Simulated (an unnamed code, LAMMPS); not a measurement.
# Amorphous Cd12Hg24S36 (72 atoms) in motion, part 3 of 3

Wanted: a short trajectory of amorphous Cd12Hg24S36 (72 atoms) with its pair distributions.

unnamed code; Kohn-Sham DFT, revPBE, PAW (set soft_2), plane waves.

The cell: 12 Cd, 24 Hg and 36 S. The quench rate of 300 K/ps is orders of magnitude faster than experiment. The starting topology of bonds comes from the classical model. Sampling is at Γ alone, for a cell whose shortest periodic width is 12 Å. No spin–orbit coupling is included.

So far. Step 3 (Dynamics started at 300 K): Over the second half of 86 fs the temperature averages 647 K with swings of 51 K r.m.s. The conserved energy stays within 0.19 meV/atom, peak to peak. From first frame to last S has the largest mean square displacement, 0.24 Å² at the end; the farthest move is 0.91 Å. The mean temperature of 647 K lies well off the 300 K of the input, so the thermostat hasn't yet brought the run to equilibrium.

## (5) Single point at the last frame

The last frame is solved again with fuller output, to read the electronic structure of a thermally displaced geometry.

input.yaml

```yaml
crystal:
  lattice:
    - [12.3485, 0.0, 0.0]
    - [0.0, 12.3485, 0.0]
    - [0.0, 0.0, 12.3485]
  atoms:
    - { symbol: Cd, position: [0.31664, 0.7324, 0.14679] }
    - { symbol: Cd, position: [0.21138, 0.19761, 0.00806] }
    - { symbol: Cd, position: [0.77199, 0.39022, 0.16419] }
    - { symbol: Cd, position: [0.65361, 0.60994, 0.70987] }
    - { symbol: Cd, position: [0.12492, 0.88989, 0.84522] }
    - { symbol: Cd, position: [0.0816, 0.68956, 0.34967] }
    - { symbol: Cd, position: [0.514, 0.15226, 0.43066] }
    - { symbol: Cd, position: [0.44056, 0.77733, 0.46114] }
    - { symbol: Cd, position: [0.83194, 0.87095, 0.91266] }
    - { symbol: Cd, position: [0.9598, 0.67531, 0.15718] }
    - { symbol: Cd, position: [0.89767, 0.20517, 0.95454] }
    - { symbol: Cd, position: [0.03696, 0.97526, 0.17096] }
    - { symbol: Hg, position: [0.96836, 0.97617, 0.5561] }
    - { symbol: Hg, position: [0.13978, 0.45682, 0.09789] }
    - { symbol: Hg, position: [0.29658, 0.97528, 0.00265] }
    - { symbol: Hg, position: [0.87277, 0.34028, 0.74249] }
    - { symbol: Hg, position: [0.19278, 0.40544, 0.73276] }
    - { symbol: Hg, position: [0.13573, 0.47108, 0.40969] }
    - { symbol: Hg, position: [0.18139, 0.89144, 0.41242] }
    - { symbol: Hg, position: [0.49478, 0.85976, 0.75515] }
    - { symbol: Hg, position: [0.02524, 0.24132, 0.5134] }
    - { symbol: Hg, position: [0.55737, 0.4731, 0.37898] }
    - { symbol: Hg, position: [0.8859, 0.51769, 0.4602] }
    - { symbol: Hg, position: [0.49581, 0.44777, 0.03079] }
    - { symbol: Hg, position: [0.73228, 0.03373, 0.18398] }
    - { symbol: Hg, position: [0.49855, 0.17432, 0.0717] }
    - { symbol: Hg, position: [0.73586, 0.77007, 0.41436] }
    - { symbol: Hg, position: [0.87107, 0.56123, 0.89011] }
    - { symbol: Hg, position: [0.28752, 0.61335, 0.83508] }
    - { symbol: Hg, position: [0.01046, 0.66856, 0.67685] }
    - { symbol: Hg, position: [0.74426, 0.07048, 0.65726] }
    - { symbol: Hg, position: [0.50503, 0.88535, 0.24191] }
    - { symbol: Hg, position: [0.46713, 0.35622, 0.6107] }
    - { symbol: Hg, position: [0.24195, 0.23033, 0.34352] }
    - { symbol: Hg, position: [0.53509, 0.71491, 0.04991] }
    - { symbol: Hg, position: [0.44206, 0.16952, 0.78358] }
    - { symbol: S, position: [0.62784, 0.96124, 0.38181] }
    - { symbol: S, position: [0.58985, 0.64903, 0.50415] }
    - { symbol: S, position: [0.14038, 0.09558, 0.4391] }
    - { symbol: S, position: [0.41081, 0.07874, 0.59779] }
    - { symbol: S, position: [0.60346, 0.53754, 0.16532] }
    - { symbol: S, position: [0.62593, 0.39968, 0.68898] }
    - { symbol: S, position: [0.49154, 0.99661, 0.92202] }
    - { symbol: S, position: [0.71562, 0.19747, 0.08901] }
    - { symbol: S, position: [0.34303, 0.45893, 0.31245] }
    - { symbol: S, position: [0.9483, 0.78317, 0.50505] }
    - { symbol: S, position: [0.20042, 0.74687, 0.69322] }
    - { symbol: S, position: [0.53077, 0.30945, 0.89597] }
    - { symbol: S, position: [0.85281, 0.13997, 0.51777] }
    - { symbol: S, position: [0.02832, 0.16761, 0.09753] }
    - { symbol: S, position: [0.30095, 0.64335, 0.37191] }
    - { symbol: S, position: [0.03916, 0.05717, 0.73542] }
    - { symbol: S, position: [0.03762, 0.46548, 0.61635] }
    - { symbol: S, position: [0.82521, 0.69403, 0.7798] }
    - { symbol: S, position: [0.8046, 0.34249, 0.35673] }
    - { symbol: S, position: [0.91062, 0.04521, 0.81688] }
    - { symbol: S, position: [0.00507, 0.83048, 0.99505] }
    - { symbol: S, position: [0.20443, 0.63165, 0.01311] }
    - { symbol: S, position: [0.68359, 0.89608, 0.68302] }
    - { symbol: S, position: [0.86349, 0.93641, 0.2739] }
    - { symbol: S, position: [0.65861, 0.87939, 0.02755] }
    - { symbol: S, position: [0.21975, 0.90403, 0.18204] }
    - { symbol: S, position: [0.42343, 0.12341, 0.2525] }
    - { symbol: S, position: [0.66499, 0.31693, 0.43764] }
    - { symbol: S, position: [0.29891, 0.35045, 0.10454] }
    - { symbol: S, position: [0.48845, 0.65313, 0.84568] }
    - { symbol: S, position: [0.23694, 0.23313, 0.81544] }
    - { symbol: S, position: [0.77602, 0.7348, 0.21503] }
    - { symbol: S, position: [0.35363, 0.9241, 0.61193] }
    - { symbol: S, position: [0.93275, 0.46374, 0.04009] }
    - { symbol: S, position: [0.29635, 0.35756, 0.54675] }
    - { symbol: S, position: [0.04382, 0.34945, 0.2873] }
kpoints:
  mp_grid: { grid: [1, 1, 1] }
hamiltonian:
  xc: revpbe
scf:
  occupations: { method: gaussian, width: 0.025 }
output:
  forces: true
  stress: true
  populations: intrinsic
  dos:
    method: { smearing: { sigma: 0.08 } }
    de: 0.1
    projected: { site_lists: { Cd: [Cd], Hg: [Hg], S: [S] } }
  eigenvalues: true
  write_density: true
  write_potential: true
  volumetric_format: npy
  elf: true
```

Run with:

```console
> dft run input.yaml --threads 4 --pin off --max-ram 8192MiB --backend cpu --events-out ev --progress --plain --runs-dir out
```

Numbers of over 12 decimals in the logs are rounded to 6 here.

Output:

```text
[...]
Crystal: 72 atoms, lattice volume = 1882.967 Å³
Basis set: ecut = 420 eV, 36785 PW (Γ), exchange–correlation on 180×180×180 points (8 copies of the dense FFT grid, shifted against one another)
Bands: 562, of which v1, the nominal top of the filled ones, is band 468 counted from 1 (467 counted from 0)
Symmetry: 1 space group operations
[...]
k-points: 1
[...]
SCF iter   1: F=—  HF=-463456.289789 eV  |F-HF|=—  |Δ(HF+E_count)|=         —  Δρ=4.79e-3  dr2=8.36e-1  ethr=1.77e-3  ⟨swp⟩=6.0  Hψ=2218  notcnv=0  defer=13
[...]
SCF iter  14: F=-463456.153559 eV  HF=-463456.153559 eV  |F-HF|=1.39e-8  |Δ(HF+E_count)|=   1.16e-9  Δρ=6.00e-7  dr2=2.00e-8  ethr=1.07e-11  ⟨swp⟩=14.0  Hψ=3914  notcnv=0
SCF 1 converged in 14 iterations: F = -463456.153559 eV  dr2 = 2.00e-8
[...]
SCF converged after 14 iterations
Free energy (F): -463456.153559 eV
[...]
Internal energy: -463456.149466 eV  (E = F + TS)
E sigma→0 (E₀):  -463456.151513 eV
Entropy (-TS):   -0.004094 eV (-0.057 meV/atom)
Fermi energy:    7.801375 eV
[...]
--- Forces (eV/Å), atoms counted from 1 ---
  atom   1  Cd     0.52413022    -0.46058740     0.49497348
  atom   2  Cd    -0.50781435     0.01590519     0.16124163
  atom   3  Cd    -0.18390544     0.16932674    -0.40488529
  atom   4  Cd    -0.91241886    -0.47721215    -0.49344557
  atom   5  Cd     0.41557157    -0.35712623    -0.65910002
  atom   6  Cd    -0.21044661     0.26701028    -0.25355083
  atom   7  Cd     0.60796970    -0.47232319    -0.33987534
  atom   8  Cd    -0.31106092     0.35089518     0.27345474
  atom   9  Cd    -1.01004239    -0.03356840    -0.01985520
  atom  10  Cd     0.56735137    -0.11441105    -0.05225205
  atom  11  Cd    -0.59317220     0.05756024    -0.08788419
  atom  12  Cd    -0.88113787     0.04029195    -0.47959850
  atom  13  Hg     0.07579252    -0.80132533    -0.40497258
  atom  14  Hg    -0.74265760     0.07876261     0.23698472
[...]
atom  71  S     -1.12421748    -0.28340058    -0.55133837
  atom  72  S      0.22084813    -0.17442950    -0.32424476
  max |Σ_I F_I| component: 5.57e-5 eV/Å
--- Stress (GPa, compression-positive) ---
        4.262187      -0.621227       0.351653
       -0.621227       2.716578      -0.836049
        0.351653      -0.836049       2.932573
  P = ⅓ Tr σ = 3.3038 GPa (33.038 kbar)
--- Band table (eV) ---
[...]
--- intrinsic populations: 72 sites ---
  site symbol       q [e]
     0     Cd     18.9821
     1     Cd     18.8627
     2     Cd     18.8187
[...]
71      S      6.9205
  spilling = 0.000000 (of n_electrons = 936.000000)
```

The job ended after 48 s (4 threads of Arm Neoverse V2, shared host; peak memory 3 GiB; 3.1 min of CPU time).

The run gave:

| Property | Result |
| --- | --- |
| free energy | -463456.1536 eV |
| free energy per atom | -6436.8910 eV/atom |
| SCF cycles | 14 |
| pressure | 3.304 GPa |
| r.m.s. force component | 0.6576 eV/Å |
| longest force | 4.562 eV/Å |
| Fermi energy | 7.801 eV |
| levels partly filled by over 2 per cent | 2 |

Neighbours are counted within 2.37 Å (S-S), 3.15 Å (S-Hg), 3.18 Å (S-Cd), the cutoffs taken from the dynamics.

Length of the force by element and coordination:

| element | coordination | atoms | mean length of the force (eV/Å) | spread | least | most |
| --- | --- | --- | --- | --- | --- | --- |
| Cd | all | 12 | 0.739 | 0.231 | 0.424 | 1.14 |
| Cd | 2 | 1 | 0.424 | 0 | 0.424 | 0.424 |
| Cd | 3 | 6 | 0.662 | 0.139 | 0.533 | 0.857 |
| Cd | 4 | 5 | 0.895 | 0.230 | 0.476 | 1.14 |
| Hg | all | 24 | 0.711 | 0.389 | 0.239 | 2.21 |
| Hg | 1 | 1 | 0.547 | 0 | 0.547 | 0.547 |
| Hg | 2 | 6 | 0.881 | 0.603 | 0.506 | 2.21 |
| Hg | 3 | 5 | 0.496 | 0.156 | 0.239 | 0.704 |
| Hg | 4 | 9 | 0.707 | 0.198 | 0.420 | 1.05 |
| Hg | 5 | 3 | 0.796 | 0.417 | 0.484 | 1.39 |
| S | all | 36 | 1.05 | 0.924 | 0.23 | 4.56 |
| S | 2 | 3 | 1.22 | 0.594 | 0.481 | 1.93 |
| S | 3 | 15 | 1.12 | 0.911 | 0.376 | 4.26 |
| S | 4 | 17 | 1.01 | 0.981 | 0.415 | 4.56 |
| S | 6 | 1 | 0.23 | 0 | 0.23 | 0.23 |

Intrinsic-atomic-orbital charges by element and coordination:

| element | coordination | atoms | mean charge (e) | spread | least | most |
| --- | --- | --- | --- | --- | --- | --- |
| Cd | all | 12 | 1.08 | 0.159 | 0.647 | 1.22 |
| Cd | 2 | 1 | 0.647 | 0 | 0.647 | 0.647 |
| Cd | 3 | 6 | 1.06 | 0.0836 | 0.888 | 1.14 |
| Cd | 4 | 5 | 1.20 | 0.0268 | 1.15 | 1.22 |
| Hg | all | 24 | 0.852 | 0.224 | 0.208 | 1.07 |
| Hg | 1 | 1 | 0.208 | 0 | 0.208 | 0.208 |
| Hg | 2 | 6 | 0.655 | 0.222 | 0.405 | 0.960 |
| Hg | 3 | 5 | 0.915 | 0.0724 | 0.801 | 0.984 |
| Hg | 4 | 9 | 0.983 | 0.0457 | 0.915 | 1.07 |
| Hg | 5 | 3 | 0.965 | 0.054 | 0.901 | 1.03 |
| S | all | 36 | -0.928 | 0.225 | -1.24 | -0.468 |
| S | 2 | 3 | -0.936 | 0.132 | -1.06 | -0.753 |
| S | 3 | 15 | -0.798 | 0.254 | -1.15 | -0.468 |
| S | 4 | 17 | -1.03 | 0.141 | -1.24 | -0.616 |
| S | 6 | 1 | -1.09 | 0 | -1.09 | -1.09 |

Density of states as counts of states in windows of 1 eV (from the Fermi level), total and the larger projections:

| from (eV) | to (eV) | total | Hg d | S p | Cd d | Hg s |
| --- | --- | --- | --- | --- | --- | --- |
| -10 | -9 | 0.0 | 0.0 | 0.0 | 0.0 | 0.0 |
| -9 | -8 | 112.8 | 5.6 | 3.7 | 101.9 | 0.4 |
| -8 | -7 | 70.2 | 49.4 | 6.5 | 11.5 | 1.2 |
| -7 | -6 | 164.6 | 150.0 | 8.0 | 2.0 | 1.7 |
| -6 | -5 | 31.1 | 16.2 | 8.0 | 0.4 | 4.2 |
| -5 | -4 | 35.4 | 4.7 | 17.9 | 0.6 | 7.9 |
| -4 | -3 | 33.4 | 2.4 | 22.9 | 0.4 | 3.7 |
| -3 | -2 | 43.7 | 2.5 | 35.0 | 0.5 | 2.1 |
| -2 | -1 | 55.6 | 3.0 | 46.6 | 0.6 | 1.9 |
| -1 | 0 | 28.9 | 1.1 | 22.9 | 0.2 | 2.0 |
| 0 | 1 | 16.1 | 0.4 | 8.7 | 0.1 | 3.7 |
| 1 | 2 | 23.2 | 0.3 | 8.9 | 0.0 | 6.0 |
| 2 | 3 | 26.2 | 0.3 | 8.4 | 0.0 | 5.6 |
| 3 | 4 | 26.7 | 0.1 | 5.0 | 0.0 | 1.6 |
| 4 | 5 | 33.8 | 0.1 | 3.0 | 0.0 | 0.8 |

The curve was stored every 0.100 eV, coarse against its broadening of 0.08 eV, so these counts are rough.

Between -26 and -10 eV lie 72 more states.

The stored curve holds about 648 of the 936 electrons; the rest, give or take the few that broadening carries across the Fermi level, lie in deeper levels below its range.

The levels nearest the highest filled one (over half full), pooled over k-points and spins:

| level less the highest filled one (eV) | occupation |
| --- | --- |
| -0.503 | 2 |
| -0.362 | 2 |
| -0.284 | 2 |
| -0.214 | 2 |
| -0.054 | 2 |
| 0 | 1.95 |
| 0.0695 | 0.049 |
| 0.382 | 0 |
| 0.496 | 0 |
| 0.591 | 0 |
| 0.679 | 0 |
| 0.711 | 0 |

Electrostatic potential energy in the bc plane at fractional x = 0.499, with atoms of Cd and Hg and S within 0.2 Å of it. With pseudopotentials it is smooth inside the atoms' cores, unlike the true potential.

Values in eV, 13 rows by 16 columns, each cell a mean:
```
-20   6   8   8  -3  -7  -3 -10   5  10   6   3   8  12   9 -17
-15   7   7   5 -17 -21   7  11  11  -3 -23  -8  10   9   7 -13
 10   6 -19 -11   6   8  12  12  12   1 -18  -3   2 -26 -21   6
 11   9  -3   1   9   8   9  12  12  11  10  11   0 -31 -27   6
 11   9  10  10   1 -27 -20   8  12  12  12  12  10   7   8  11
 11   8   9   9   2 -24 -16   8  12  11  10  10   9  10  12  12
 11   1 -10  -1   8   8   8   9  10  10   8   3  -8   1  11  12
 10  -7 -21 -10   8  11   5 -13  -2  10  10   5  -5   3  10  12
 11   7   1   7  11  11   6 -11  -1  10  12  11   9   4   1   9
 10   6   5  11  12  12  11  10  11  12  12  12   8 -25 -36  -9
 11   9   5   8  11  12  11  11  10  11  11  10   9 -10 -21   1
 11   1 -29 -26   5  10  -2 -11   5  10   1 -16  -2  10  10  11
  9   2 -27 -24   5   7 -28 -37 -11   9  -8 -34 -13  10  12  10
```
Columns run along b (12.3 Å; values clipped at the 3rd and 97th percentile), rows up along c (12.3 Å). Atoms in or near the plane, at fractional coordinates: Cd at (0.15, 0.43), Hg at (0.86, 0.76), Hg at (0.45, 0.03), Hg at (0.17, 0.07), Hg at (0.89, 0.24), S at (0.00, 0.92), S at (0.65, 0.85).

ELF in the bc plane at fractional x = 0.499, with atoms of Cd and Hg and S within 0.2 Å of it. It is the smooth field of the valence electrons, not physical close to the nuclei.

Values, 13 rows by 16 columns, each cell a mean:
```
0.65 0.56 0.16 0.35 0.69 0.66 0.40 0.35 0.20 0.27 0.45 0.34 0.19 0.06 0.50 0.70
0.73 0.52 0.18 0.38 0.73 0.76 0.65 0.11 0.22 0.79 0.54 0.77 0.30 0.14 0.41 0.72
0.32 0.25 0.43 0.35 0.40 0.46 0.20 0.03 0.22 0.77 0.65 0.72 0.30 0.48 0.43 0.30
0.06 0.21 0.32 0.29 0.14 0.17 0.20 0.14 0.04 0.22 0.37 0.24 0.30 0.53 0.49 0.23
0.44 0.69 0.30 0.10 0.29 0.46 0.40 0.21 0.04 0.04 0.08 0.05 0.13 0.22 0.18 0.08
0.57 0.75 0.34 0.10 0.30 0.47 0.42 0.20 0.04 0.34 0.57 0.32 0.11 0.09 0.06 0.07
0.13 0.25 0.37 0.24 0.12 0.17 0.16 0.15 0.14 0.47 0.68 0.30 0.31 0.21 0.07 0.04
0.13 0.31 0.66 0.38 0.11 0.08 0.26 0.41 0.31 0.20 0.25 0.18 0.28 0.17 0.16 0.26
0.10 0.31 0.36 0.24 0.07 0.08 0.26 0.36 0.29 0.12 0.02 0.06 0.15 0.25 0.28 0.21
0.23 0.74 0.79 0.53 0.09 0.02 0.08 0.12 0.17 0.13 0.02 0.07 0.28 0.47 0.58 0.34
0.14 0.43 0.45 0.29 0.12 0.02 0.06 0.20 0.49 0.39 0.11 0.19 0.26 0.36 0.45 0.28
0.06 0.28 0.50 0.49 0.26 0.12 0.33 0.35 0.32 0.22 0.28 0.40 0.31 0.19 0.13 0.06
0.43 0.26 0.49 0.45 0.25 0.22 0.47 0.61 0.36 0.14 0.35 0.50 0.41 0.15 0.10 0.41
```
Columns run along b (12.3 Å), rows up along c (12.3 Å). Atoms in or near the plane, at fractional coordinates: Cd at (0.15, 0.43), Hg at (0.86, 0.76), Hg at (0.45, 0.03), Hg at (0.17, 0.07), Hg at (0.89, 0.24), S at (0.00, 0.92), S at (0.65, 0.85).

Mean intrinsic-atomic-orbital charges: Cd +1.08, Hg +0.85, S -0.93 e. Within 0.4 eV of the Fermi level the largest share is S p (78 % of the projected weight).

The surroundings of Hg35, which has 3 bonded neighbours where the commonest count for Hg is 4, nearest first, numbered as they follow in the input and with coordinates relative to it.

| atom | x | y | z | distance (Å) | bonds | intrinsic-atomic-orbital charge (e) | Fx | Fy | Fz (eV/Å) |
| --- | --- | --- | --- | --- | --- | --- | --- | --- | --- |
| Hg35 | 0.00 | 0.00 | 0.00 | 0.00 | 3 | 0.80 | -0.18 | 0.38 | 0.14 |
| S61 | 1.53 | 2.03 | -0.28 | 2.56 | 3 | -0.98 | 0.36 | 0.42 | -0.37 |
| S66 | -0.58 | -0.76 | -2.52 | 2.70 | 4 | -1.14 | 0.49 | 0.47 | -0.19 |
| S41 | 0.84 | -2.19 | 1.43 | 2.75 | 4 | -1.01 | 0.66 | 0.14 | 0.35 |
| Cd1 | -2.70 | 0.22 | 1.20 | 2.96 | 3 | 1.02 | 0.52 | -0.46 | 0.49 |
| Hg32 | -0.37 | 2.10 | 2.37 | 3.19 | 2 | 0.59 | -0.52 | -0.56 | -0.32 |
| Hg24 | -0.49 | -3.30 | -0.24 | 3.34 | 3 | 0.98 | -0.52 | -0.47 | -0.04 |
| S68 | 2.98 | 0.25 | 2.04 | 3.62 | 2 | -0.75 | -0.18 | 0.44 | -0.06 |

The column of bonds counts only the pairs S-S within 2.37 Å, S-Hg within 3.15 Å, S-Cd within 3.18 Å; other neighbours, such as metal atoms beside each other in a compound, aren't counted, and periodic images can show an atom twice.

## (6) Summary of results

```json
{"mean temperature, second half": "647.4 K", "temperature swing, second half": "51.16 K", "slope of the conserved energy against time, by least squares": "-1.238 meV/atom/ps", "free energy per atom": "-6436.8910 eV/atom", "pressure": "3.304 GPa", "r.m.s. force component": "0.6576 eV/Å", "wall time of the 2 DFT runs": "14 min"}
```

**Reading.** Over the second half of 86 fs the temperature averages 647 K with swings of 51 K r.m.s. The conserved energy stays within 0.19 meV/atom, peak to peak. The mean temperature of 647 K lies well off the 300 K of the input, so the thermostat hasn't yet brought the run to equilibrium. The count of bonds goes from 122 in the first frame to 122 in the last, by one set of cutoffs: 6 pairs passed out of them and 6 came within. The run spans 0.09 ps, too short for its means to be equilibrium values. Counting bonds as in the table, 50 % of Cd atoms have 3, 38 % of Hg atoms have 4 and 47 % of S atoms have 4 bonded neighbours. Counting bands leaves a spacing of only 0.069 eV (at Γ alone), which the smearing bridges: 2 levels are partly filled by over 2 %, so a gap, if any, is small at this level.

Caveats: The starting topology of bonds comes from the classical model; in DFT 6 of its 122 bonded pairs passed out of the cutoffs and 6 came within them. The pressure of 3.3 GPa is that of one thermal frame at a volume set beforehand, without the kinetic term.

[Logs are printed without paths, hosts, clocks, repeated set-up lines and the standing remarks that a program may print on its own settings, such as how far it seeks lower states.]

[Hosts, paths, dates, database ids (printed as entryN), source tags and the programs' standing remarks are cut or masked in the printed files.]
